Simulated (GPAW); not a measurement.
# 1T-IrSe2 monolayer: dipole along the normal against field, fitted and tested on a withheld row

System: 1T-IrSe2 monolayer, 2 Se and 1 Ir in the cell. Cell as run: a = 3.712, b = 3.712, c = 18.599 Å, angles 90.0, 90.0, 120.0°, 3 atoms. From the study “1T-IrSe2 monolayer in an electric field”.

Method: GPAW, PAW setups; layer in a repeated cell with vacuum, relaxation of atoms and in-plane cell; induced dipole against applied field (GPAW 26.7.0). Settings shared by all rows: cutoff 400 eV. The cell holds an odd number of electrons, so without spin polarisation it must come out metallic and without a moment, whatever its true state. The layer's cell and atoms come from the relaxation; spin-orbit coupling and temperature are left out.

The table, with one value held back:

| field (V/Å) | dipole along the normal (e·Å) |
| --- | --- |
| -0.2 | -0.0656 |
| -0.1 | ? |
| -0.05 | -0.0164 |
| 0 | -0.0001 |
| 0.05 | 0.0164 |
| 0.1 | 0.0328 |
| 0.2 | 0.0656 |
| 0.3 | 0.0985 |

What dipole along the normal should the row at field = -0.1 V/Å hold? Fit a suitable law to the other rows.

**Law.** In a weak field the induced dipole is proportional to the field, so the points should lie on a straight line whose intercept is the permanent dipole. In symbols, p = c0 + c1 F, with dipole along the normal in e·Å.

**Fit.** Least squares on 7 rows: the means are 0.0571429 for F and 0.0187429 for the value; the sums about the means are Sxx = 0.162143 and Sxy = 0.0532129. So c1 = Sxy/Sxx = 0.328185 and c0 = 0.0187429 − c1 × 0.0571429 = -1.0573e-5.

```csv
field (V/Å),computed,fit,computed − fit
-0.2,-0.0656,-0.06565,0.00005
-0.05,-0.0164,-0.01642,0.00002
0,-0.0001,-0.00001,-0.00009
0.05,0.0164,0.01640,0.00000
0.1,0.0328,0.03281,-0.00001
0.2,0.0656,0.06563,-0.00003
0.3,0.0985,0.09844,0.00006
```

The slope, 0.328 e Å²/V, is the response of the cell; times 14.40 eV Å it is a polarisability volume α of 4.73 Å³. Over the cell's area of 11.93 Å², 4πα/A = 4.98 Å, which in a slab model is d (1 − 1/ε).

**Prediction.** At field = -0.1 V/Å the law predicts -0.03283 e·Å. The computed value is -0.0328 e·Å, within one unit of its last digit of the prediction. The row lies between fitted rows, so this is an interpolation. The miss is of the size of the rounding of the printed values.

Measured cost of this study's runs, whether or not they are used above (GPAW, whole script, PBE, IrSe2, 3 atoms, k-mesh 9×9, cutoff 400 eV): 8 runs, 44 s to 2.9 min each, on 1 thread of Intel Xeon Platinum 8259CL at 2.50GHz (Skylake/Cascade Lake), shared host.

[Logs are printed without paths, hosts, clocks, repeated set-up lines and the standing remarks that a program may print on its own settings, such as how far it seeks lower states.]

[Hosts, paths, dates, database ids (printed as entryN), source tags and the programs' standing remarks are cut or masked in the printed files.]
